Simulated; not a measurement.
# Thickness series of a TaN/AlN/TaC junction, part 4 of 7

Wanted: T(E), the conductance and its decay constant for TaN/AlN/TaC. The lower electrode is TaN rock salt(111), the upper one TaC rock salt(111); the barrier is AlN zinc blende(111) (whole bilayers). In the first transport cell, after relaxation, the nearest pair of electrode and barrier is Ta–N at 2.06 Å, along the normal, at the lower face and C–Al at 1.99 Å, along the normal, at the upper one. All share a net of side 3.118 Å, which strains the lower electrode by -0.2 %, the upper one by -1.6 % and the barrier by +0.2 %, against typed lattice constants near PBE's. The first steps treat the bulk electrodes alone.

PBE DFT, plane waves, PAW files (the session's first sound run).

So far, transmission at the Fermi level (a spin, zone mean): step 5 (T(E) of the junction) 0.00207. Also channels of the lower lead: step 5 1.88.

### Step 6. Conductance, atomic planes in the barrier 4, gap between the electrodes 7.2 Å

Level of this step: PBE DFT, plane waves, PAW files; ballistic transmission by layer matching between semi-infinite leads.

System of this step: TaN/AlN/TaC. The cell holds 34 atoms: 15 Ta, 9 N, 2 Al and 8 C. Cell: a = 3.118 Å, b = 3.118 Å, c = 57.222 Å, α = 90.0°, β = 90.0°, γ = 120.0°. Regions: left electrode, 15 atoms (8 Ta and 7 N); barrier, 4 atoms (2 N and 2 Al); right electrode, 15 atoms (8 C and 7 Ta). Vacuum lies along c.

The conductance needs T(E) within ten thermal energies of the Fermi level, on steps under 1.5 kT, and a finer mesh (30×30), since the current can rest on few wavevectors.

input.yaml

```yaml
crystal:
  lattice:
    - [3.118, 0.0, 0.0]
    - [-1.559, 2.700267209, 0.0]
    - [0.0, 0.0, 57.2215771781]
  atoms:
    - { symbol: Ta, position: [0.33333333, 0.66666667, 0.1223314761] }
    - { symbol: "N", position: [0.66666667, 0.33333333, 0.1446454416] }
    - { symbol: Ta, position: [0.0, 0.0, 0.1669594072] }
    - { symbol: "N", position: [0.33333333, 0.66666667, 0.1892733727] }
    - { symbol: Ta, position: [0.66666667, 0.33333333, 0.2115873383] }
    - { symbol: "N", position: [0.0, 0.0, 0.2339013038] }
    - { symbol: Ta, position: [0.33333333, 0.66666667, 0.2562152694] }
    - { symbol: "N", position: [0.66666667, 0.33333333, 0.278529235] }
    - { symbol: Ta, position: [0.0, 0.0, 0.3008432005] }
    - { symbol: "N", position: [0.33333333, 0.66666667, 0.3231571661] }
    - { symbol: Ta, position: [0.66666667, 0.33333333, 0.3454711316] }
    - { symbol: "N", position: [0.0, 0.0, 0.3677850972] }
    - { symbol: Ta, position: [0.33333333, 0.66666667, 0.3900990627] }
    - { symbol: "N", position: [0.66666667, 0.33333333, 0.4124130283] }
    - { symbol: Ta, position: [0.0, 0.0, 0.4362100281] }
    - { symbol: "N", position: [0.0, 0.0, 0.4721604889] }
    - { symbol: Al, position: [0.33333333, 0.66666667, 0.4827613632] }
    - { symbol: "N", position: [0.33333333, 0.66666667, 0.5158411848] }
    - { symbol: Al, position: [0.66666667, 0.33333333, 0.5273396816] }
    - { symbol: C, position: [0.66666667, 0.33333333, 0.5620989337] }
    - { symbol: Ta, position: [0.0, 0.0, 0.5809877335] }
    - { symbol: C, position: [0.33333333, 0.66666667, 0.6038093327] }
    - { symbol: Ta, position: [0.66666667, 0.33333333, 0.626630932] }
    - { symbol: C, position: [0.0, 0.0, 0.6494525313] }
    - { symbol: Ta, position: [0.33333333, 0.66666667, 0.6722741305] }
    - { symbol: C, position: [0.66666667, 0.33333333, 0.6950957298] }
    - { symbol: Ta, position: [0.0, 0.0, 0.7179173291] }
    - { symbol: C, position: [0.33333333, 0.66666667, 0.7407389283] }
    - { symbol: Ta, position: [0.66666667, 0.33333333, 0.7635605276] }
    - { symbol: C, position: [0.0, 0.0, 0.7863821269] }
    - { symbol: Ta, position: [0.33333333, 0.66666667, 0.8092037261] }
    - { symbol: C, position: [0.66666667, 0.33333333, 0.8320253254] }
    - { symbol: Ta, position: [0.0, 0.0, 0.8548469247] }
    - { symbol: C, position: [0.33333333, 0.66666667, 0.8776685239] }
kpoints:
  mp_grid: { grid: [12, 12, 1] }
scf:
  occupations: { method: fermi_dirac, width: 0.1 }
  max_iter: 150
hamiltonian:
  xc: pbe
output:
  transmission:
    kmesh: [30, 30]
    e_range: [-0.26, 0.27]
    de: 0.0375
    leads: [[6, 8], [26, 28]]
```

The run is started by

```console
$ dft run input.yaml --threads 4 --pin off --max-ram 12288MiB --backend cpu --events-out ev --progress --plain --runs-dir out
```

Numbers of over 12 decimals in the logs are rounded to 6 here.

Output:

```text
[...]
Crystal: 34 atoms, lattice volume = 481.773 Å³
Basis set: ecut = 420 eV, 9359 PW (Γ)
Bands: 173, of which v1, the nominal top of the filled ones, is band 139 counted from 1 (138 counted from 0)
Symmetry: 6 space group operations
[...]
k-points: 19 of 144 (time reversal used)
[...]
SCF iter   1: F=—  HF=-155541.894302 eV  |F-HF|=—  |Δ(HF+E_count)|=         —  Δρ=1.49e-2  dr2=7.93e1  ethr=1.77e-3  ⟨swp⟩=8.2  Hψ=15850  notcnv=0  defer=6
[...]
SCF iter   9: F=-155541.241631 eV  HF=-155541.241631 eV  |F-HF|=5.15e-9  |Δ(HF+E_count)|=   8.43e-8  Δρ=1.38e-6  dr2=1.49e-8  ethr=3.60e-11  ⟨swp⟩=11.3  Hψ=13799  notcnv=0
SCF 1 converged in 9 iterations: F = -155541.241631 eV  dr2 = 1.49e-8
[...]
transmission: 413 of 4095 steps passed
transmission: 826 of 4095 steps passed
[...]
transmission: 4095 of 4095 steps passed
SCF converged after 9 iterations
Free energy (F): -155541.241631 eV
[...]
Internal energy: -155540.792636 eV  (E = F + TS)
E sigma→0 (E₀):  -155541.017133 eV
Entropy (-TS):   -0.448996 eV (-13.206 meV/atom)
Fermi energy:    13.364092 eV
[...]
--- Band table (eV; the first three rows and the last of 19) ---
  k-point 0: bands = [... 135 lower, 12.3851, 12.8454, 12.9207, 13.0030, 13.0030, 13.0596, 13.0596, 13.0961, ... 30 higher]
  k-point 1: bands = [... 135 lower, 12.5277, 12.5914, 12.6188, 12.6577, 12.8468, 13.0937, 13.1784, 13.2256, ... 30 higher]
  k-point 2: bands = [... 135 lower, 12.5818, 12.5944, 12.7231, 12.8645, 13.1033, 13.1777, 13.2059, 13.2709, ... 30 higher]
  k-point 18: bands = [... 135 lower, 13.0999, 13.1425, 13.5215, 13.8515, 13.8974, 14.0323, 14.3280, 14.3285, ... 30 higher]
--- Transmission ---
  basis      : 73 plane waves across, 45 finite elements along
  points     : 91, standing for a mesh of 30 x 30
  filling    : by the input's occupations and mesh, since the crystals that have channels conduct as metals do. If one of these is a semiconductor, that mesh has misplaced its level
[...]
filled         : 16.2 meV under the level at which it is neutral
    channels       : 1.846667e0 a spin
    conductance    : 1.6782e15 S/m² at 300 K; may be off by some 0.0 % by where its bands' edges are placed, 3.4 % from the k-mesh, 0.0 % from the distance to neutral
    slowest decay  : 0.0274 /Å at (0.3333, 0.3333)
[...]
filled         : 19.2 meV under the level at which it is neutral
    channels       : 1.233333e0 a spin
[...]
slowest decay  : 0.1463 /Å at (0.3333, 0.3000)
  junction   : crystal 0 to crystal 1, 17.09 to 40.96 Å
    transmission   : 2.759519e-2 a spin
    conductance    : 2.5222e13 S/m² at 300 K (2.2397e13 on every other point, 2.5050e13 on every other energy)
    error estimate : 0.7 % from the energy spacing and 0.0 % from band edges of the leads and from resonances (wavevectors taken as independent; lower de), 16.0 % from the k-mesh, 23.6 % from the steps of its leads' Hamiltonians or their offsets (lay more layers), 3.7 % from the distance to neutral
    resistance     : 3.8907e-2 Ω µm² beyond half of each lead's own
```

Elapsed: 3.7 min, on 4 threads of Intel Xeon Platinum 8259CL at 2.50GHz (Skylake/Cascade Lake), shared host; peak memory 2.5 GiB.

This step gave:

```yaml
free_energy: -155541.2416 eV
fermi_energy: 13.36 eV
transmission_at_the_fermi_level_a_spin_zone_mean: 0.02760
channels_of_the_lower_lead: 1.847
channels_of_the_upper_lead: 1.233
potential_step_in_the_lower_lead: 17.8 meV
ballistic_conductance_of_the_lower_lead: 1.68e15 S/m²
potential_step_in_the_upper_lead: 17.2 meV
ballistic_conductance_of_the_upper_lead: 1.13e15 S/m²
junction_conductance: 2.52e13 S/m²
error_estimates_by_source_in_the_log_s_order: 0.7, 0, 16, 23.6, 3.7 %
resistance_area_product_beyond_the_leads: 0.03891 Ω um²
```

One spin. Table of transmission, zone mean by energy, zero at the Fermi level:

```
energy (eV)  transmission, zone mean
     -0.260                   0.0153
     -0.223                   0.0167
     -0.185                   0.0189
     -0.147                   0.0208
     -0.110                   0.0210
     -0.072                   0.0247
     -0.035                   0.0257
      0.003                   0.0276
      0.040                   0.0285
      0.077                   0.0319
      0.115                   0.0375
      0.152                   0.0432
      0.190                   0.0435
      0.228                   0.0439
      0.265                   0.0349
```

One spin. The open channels, zone mean by energy, zero at the Fermi level:

```
energy (eV)  lower lead  upper lead
     -0.260        1.83        1.15
     -0.223        1.83        1.15
     -0.185        1.85        1.17
     -0.147        1.82        1.15
     -0.110        1.85        1.18
     -0.072        1.82        1.21
     -0.035        1.82        1.22
      0.003        1.85        1.23
      0.040        1.79        1.23
      0.077        1.85        1.25
      0.115        1.82        1.26
      0.152        1.81        1.27
      0.190        1.86        1.27
      0.228        1.84        1.27
      0.265        1.86        1.29
```

Transmission over k1 and k2. At 0.0025 eV from the Fermi level.

Ten even steps from '0' (0.000) to '9' (0.206), each cell a mean:
```
001391000001742100013000002200
124892000000167631112200000321
778972000000004787773100000012
111121000000000121111000000000
000000000000000000000000000000
000000000000000000000000000000
100000000000000000000000001311
610000000000000000000000027212
173000000000000000000000029100
027510000000011100000000029400
003951000000011110000000027820
001492000000001111000000002761
100292000000000000000000000156
711181000000000000000000000003
122321000000000000000000000000
000100000000000000000000000000
000000000000000000000000000000
100000000011111100000000001110
620000000036677520000000025776
112300000322125883000000029952
000220000031000136510000029421
000171000027100001371000029100
```
Columns: k1 (b1) from -0.5 to 0.467; rows upwards: k2 (b2) from -0.5 to 0.467.

G = 2.5e13 S/m² (1/G = 0.0396 Ω µm²). The largest error estimate is 24 %, from the leads' potential steps. In the worse lead the potential repeats within 18 meV, which the program lets pass, though it still puts 24 % of error on the junction's conductance through them. By hand, Landauer's formula with T at one energy: G = (e²/h) ΣT / A = 3.874e-5 S × 0.0552 / 8.419 Å² = 2.5e13 S/m², with T summed over both spins. The printed value averages T over the Fermi window and is 0.99 times this.

### Step 7. Conductance, 36 atoms

System of this step: TaN/AlN/TaC. The cell holds 36 atoms: 15 Ta, 10 N, 3 Al and 8 C. Cell: a = 3.118 Å, b = 3.118 Å, c = 59.762 Å, α = 90.0°, β = 90.0°, γ = 120.0°. Regions: left electrode, 15 atoms (8 Ta and 7 N); barrier, 6 atoms (3 N and 3 Al); right electrode, 15 atoms (8 C and 7 Ta). Vacuum lies along c.

Barrier layers are added or taken out in the middle, and the relaxed faces stay.

input.yaml

```yaml
crystal:
  lattice:
    - [3.118, 0.0, 0.0]
    - [-1.559, 2.700267209, 0.0]
    - [0.0, 0.0, 59.7623962271]
  atoms:
    - { symbol: Ta, position: [0.33333333, 0.66666667, 0.1171305109] }
    - { symbol: "N", position: [0.66666667, 0.33333333, 0.1384957904] }
    - { symbol: Ta, position: [0.0, 0.0, 0.15986107] }
    - { symbol: "N", position: [0.33333333, 0.66666667, 0.1812263495] }
    - { symbol: Ta, position: [0.66666667, 0.33333333, 0.2025916291] }
    - { symbol: "N", position: [0.0, 0.0, 0.2239569086] }
    - { symbol: Ta, position: [0.33333333, 0.66666667, 0.2453221882] }
    - { symbol: "N", position: [0.66666667, 0.33333333, 0.2666874677] }
    - { symbol: Ta, position: [0.0, 0.0, 0.2880527473] }
    - { symbol: "N", position: [0.33333333, 0.66666667, 0.3094180268] }
    - { symbol: Ta, position: [0.66666667, 0.33333333, 0.3307833064] }
    - { symbol: "N", position: [0.0, 0.0, 0.3521485859] }
    - { symbol: Ta, position: [0.33333333, 0.66666667, 0.3735138655] }
    - { symbol: "N", position: [0.66666667, 0.33333333, 0.394879145] }
    - { symbol: Ta, position: [0.0, 0.0, 0.4176644071] }
    - { symbol: "N", position: [0.0, 0.0, 0.4520864216] }
    - { symbol: Al, position: [0.33333333, 0.66666667, 0.462236596] }
    - { symbol: "N", position: [0.33333333, 0.66666667, 0.4939100175] }
    - { symbol: Al, position: [0.66666667, 0.33333333, 0.5048543423] }
    - { symbol: "N", position: [0.66666667, 0.33333333, 0.5364253651] }
    - { symbol: Al, position: [0.0, 0.0, 0.5474349994] }
    - { symbol: C, position: [0.0, 0.0, 0.5807164498] }
    - { symbol: Ta, position: [0.33333333, 0.66666667, 0.5988021856] }
    - { symbol: C, position: [0.66666667, 0.33333333, 0.6206535167] }
    - { symbol: Ta, position: [0.0, 0.0, 0.6425048477] }
    - { symbol: C, position: [0.33333333, 0.66666667, 0.6643561787] }
    - { symbol: Ta, position: [0.66666667, 0.33333333, 0.6862075098] }
    - { symbol: C, position: [0.0, 0.0, 0.7080588408] }
    - { symbol: Ta, position: [0.33333333, 0.66666667, 0.7299101719] }
    - { symbol: C, position: [0.66666667, 0.33333333, 0.7517615029] }
    - { symbol: Ta, position: [0.0, 0.0, 0.7736128339] }
    - { symbol: C, position: [0.33333333, 0.66666667, 0.795464165] }
    - { symbol: Ta, position: [0.66666667, 0.33333333, 0.817315496] }
    - { symbol: C, position: [0.0, 0.0, 0.8391668271] }
    - { symbol: Ta, position: [0.33333333, 0.66666667, 0.8610181581] }
    - { symbol: C, position: [0.66666667, 0.33333333, 0.8828694891] }
kpoints:
  mp_grid: { grid: [12, 12, 1] }
scf:
  occupations: { method: fermi_dirac, width: 0.1 }
  max_iter: 150
hamiltonian:
  xc: pbe
output:
  transmission:
    kmesh: [30, 30]
    e_range: [-0.26, 0.27]
    de: 0.0375
    leads: [[6, 8], [28, 30]]
```

Output:

```text
[...]
Crystal: 36 atoms, lattice volume = 503.166 Å³
Basis set: ecut = 420 eV, 9763 PW (Γ)
Bands: 179, of which v1, the nominal top of the filled ones, is band 143 counted from 1 (142 counted from 0)
Symmetry: 6 space group operations
[...]
k-points: 19 of 144 (time reversal used)
[...]
SCF iter   1: F=—  HF=-156466.032977 eV  |F-HF|=—  |Δ(HF+E_count)|=         —  Δρ=1.42e-2  dr2=6.34e1  ethr=1.77e-3  ⟨swp⟩=8.0  Hψ=16309  notcnv=0  defer=13
[...]
SCF iter  10: F=-156465.442704 eV  HF=-156465.442704 eV  |F-HF|=8.44e-9  |Δ(HF+E_count)|=   6.05e-9  Δρ=9.51e-7  dr2=1.26e-8  ethr=3.50e-11  ⟨swp⟩=12.8  Hψ=10524  notcnv=0
SCF 1 converged in 10 iterations: F = -156465.442704 eV  dr2 = 1.26e-8
[...]
transmission: 440 of 4368 steps passed
transmission: 880 of 4368 steps passed
[...]
transmission: 4368 of 4368 steps passed
SCF converged after 10 iterations
Free energy (F): -156465.442704 eV
[...]
Internal energy: -156464.991413 eV  (E = F + TS)
E sigma→0 (E₀):  -156465.217059 eV
Entropy (-TS):   -0.451291 eV (-12.536 meV/atom)
Fermi energy:    13.151740 eV
[...]
--- Band table (eV; the first three rows and the last of 19) ---
  k-point 0: bands = [... 139 lower, 12.1730, 12.6349, 12.7163, 12.7915, 12.7915, 12.8480, 12.8480, 12.8862, ... 32 higher]
  k-point 1: bands = [... 139 lower, 12.3162, 12.3793, 12.4099, 12.4454, 12.6350, 12.8828, 12.9666, 13.0140, ... 32 higher]
  k-point 2: bands = [... 139 lower, 12.3696, 12.3860, 12.5108, 12.6524, 12.8914, 12.9660, 12.9939, 13.0634, ... 32 higher]
  k-point 18: bands = [... 139 lower, 12.8875, 12.9302, 13.3077, 13.6389, 13.6850, 13.8186, 14.1157, 14.1168, ... 32 higher]
--- Transmission ---
  basis      : 73 plane waves across, 48 finite elements along
  points     : 91, standing for a mesh of 30 x 30
[...]
filled         : 16.1 meV under the level at which it is neutral
    channels       : 1.846667e0 a spin
[...]
slowest decay  : 0.0274 /Å at (0.3333, 0.3333)
[...]
filled         : 19.1 meV under the level at which it is neutral
    channels       : 1.233333e0 a spin
[...]
slowest decay  : 0.1462 /Å at (0.3333, 0.3000)
  junction   : crystal 0 to crystal 1, 17.09 to 43.50 Å
    transmission   : 2.306809e-3 a spin
[...]
resistance     : 4.6627e-1 Ω µm² beyond half of each lead's own
```

Elapsed: 3.9 min, on 4 threads; peak memory 2.7 GiB.

Numbers from this step:

| Item | Value |
| --- | --- |
| free energy | -156465.4427 eV |
| Fermi energy | 13.15 eV |
| transmission at the Fermi level (a spin, zone mean) | 0.002307 |
| potential step in the lower lead | 17.9 meV |
| potential step in the upper lead | 17.4 meV |
| junction conductance | 2.14e12 S/m² |
| error estimates by source, in the log's order | 1.1, 0, 15.2, 25.7, 1.1 % |
| resistance-area product beyond the leads | 0.4663 Ω um² |

One spin. The transmission, zone mean by energy, zero at the Fermi level:

```
energy (eV)  transmission, zone mean
     -0.260                  0.00210
     -0.223                  0.00237
     -0.185                  0.00272
     -0.147                  0.00282
     -0.110                  0.00243
     -0.072                  0.00243
     -0.035                  0.00240
      0.003                  0.00231
      0.040                  0.00218
      0.077                  0.00232
      0.115                  0.00249
      0.152                  0.00247
      0.190                  0.00235
      0.228                  0.00186
      0.265                  0.00130
```

One spin. The open channels, zone mean by energy, zero at the Fermi level:

(Unchanged from step 6.)

Transmission over k1 and k2. At 0.0025 eV from the Fermi level.

Ten even steps from '_' (0.00 × 1e-2) to '@' (2.91 × 1e-2), each cell a mean:
```
______..::______________::..____________....________::______
____..--==..______________::--::..________%%..______::##____
..::--====::________________::====--..__..==..________--::..
..____......__________________......____..__________________
____________________________________________________________
____________________________________________________..::____
____________________________________________________::##::..
..__________________________________________________..______
__::..____________________________________________..::______
____----..________________..::::..________________::==..____
____..==--::______________..--::::..______________::==--____
______..==::________________..::::..________________..==::__
________--..____________________....____________________::..
..______..__________________________________________________
......==::..________________________________________________
____..++::__________________________________________________
____________________________________________________________
____________________________....__________________....______
....::..________..::..__..--==--..________________::------..
______@@..______..@@______..::--==::______________..====::..
________::________....__________..::..______________--..____
________....________..________________....________....______
```
Columns: k1 (b1) from -0.5 to 0.467; rows upwards: k2 (b2) from -0.5 to 0.467.

G = 2.1e12 S/m² (1/G = 0.467 Ω µm²), 0.085 times the step before of this kind. The largest error estimate is 26 %, from the leads' potential steps. In the worse lead the potential repeats within 18 meV, which the program lets pass, though it still puts 26 % of error on the junction's conductance through them.

(Part 4 of 7 ends here.)

[Logs are printed without paths, hosts, clocks, repeated set-up lines and the standing remarks that a program may print on its own settings, such as how far it seeks lower states.]

[Hosts, paths, dates, database ids (printed as entryN), source tags and the programs' standing remarks are cut or masked in the printed files.]
